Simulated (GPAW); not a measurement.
# C chain with one bond drawn out by 0.6 Å: current against bias, fitted and tested on a withheld row

System: C chain with one bond drawn out by 0.6 Å, 12 C in the cell. Cell as run: a = 9.000, b = 9.000, c = 15.960 Å, angles 90.0, 90.0, 90.0°, 12 atoms.

Method: GPAW LCAO, PAW setups; Landauer transmission from Green's functions with principal layers (ASE), zero bias; GPAW LCAO, PAW setups; Landauer transmission from Green's functions with principal layers (ASE), zero bias (GPAW 26.7.0). Settings shared by all rows: szp(dzp) basis, PBE, grid spacing 0.2 Å, smearing width 0.1 eV, energies (-3, 3, 0.075) eV, broadening 0.0001 eV, 1×1×5 SCF mesh, 22 k-points along the leads, period 5.12 Å, temperature 77 K, stretch 0.6 Å. The geometry was built from estimated bond lengths and not relaxed, so the numbers describe this model structure. The currents use the zero-bias T(E) throughout, which holds only while the bias is small against the distance to the nearest feature.

Current through one cell, from the zero-bias transmission. not self-consistent under bias; the bias window is split evenly.

The table, with one value held back:

```tsv
bias (V)	current (μA)
0.1	7.0
0.2	13.9
0.5	34.8
1	69.1
1.5	?
2	134.9
```

Q: Choose a law, fit it, and give the withheld current (bias = 1.5 V).

**Law.** With a transmission fixed at zero bias and a window split evenly, the current is odd in the bias: the first term is the conductance and the next ones follow the change of the transmission across the window. In symbols, I = c1 V + c3 V³ + c5 V⁵, with current in μA.

**Fit.** Least squares on 5 rows gives c1 = 69.732, c3 = -0.65015 and c5 = 0.019902.

```tsv
bias (V)	computed	fit	computed − fit
0.1	7.0	6.97	0.03
0.2	13.9	13.94	-0.04
0.5	34.8	34.79	0.01
1	69.1	69.10	0.00
2	134.9	134.90	0.00
```

In this fit the linear term is a conductance of 0.9 G₀ (G₀ = 77.48 μS).

**Prediction.** At bias = 1.5 V the law predicts 102.55 μA. The computed value is 102.6 μA, within one unit of its last digit of the prediction. The row lies between fitted rows, so this is an interpolation. The miss is of the size of the rounding of the printed values.

Cost of the run (GPAW, transmission, PBE, LCAO, C, 12 atoms, k-mesh 1×1×5, basis szp(dzp), transverse mesh 1×1): 16 s of wall time on 1 thread of Arm Neoverse V1, shared host.

[Logs are printed without paths, hosts, clocks, repeated set-up lines and the standing remarks that a program may print on its own settings, such as how far it seeks lower states.]

[Hosts, paths, dates, database ids (printed as entryN), source tags and the programs' standing remarks are cut or masked in the printed files.]
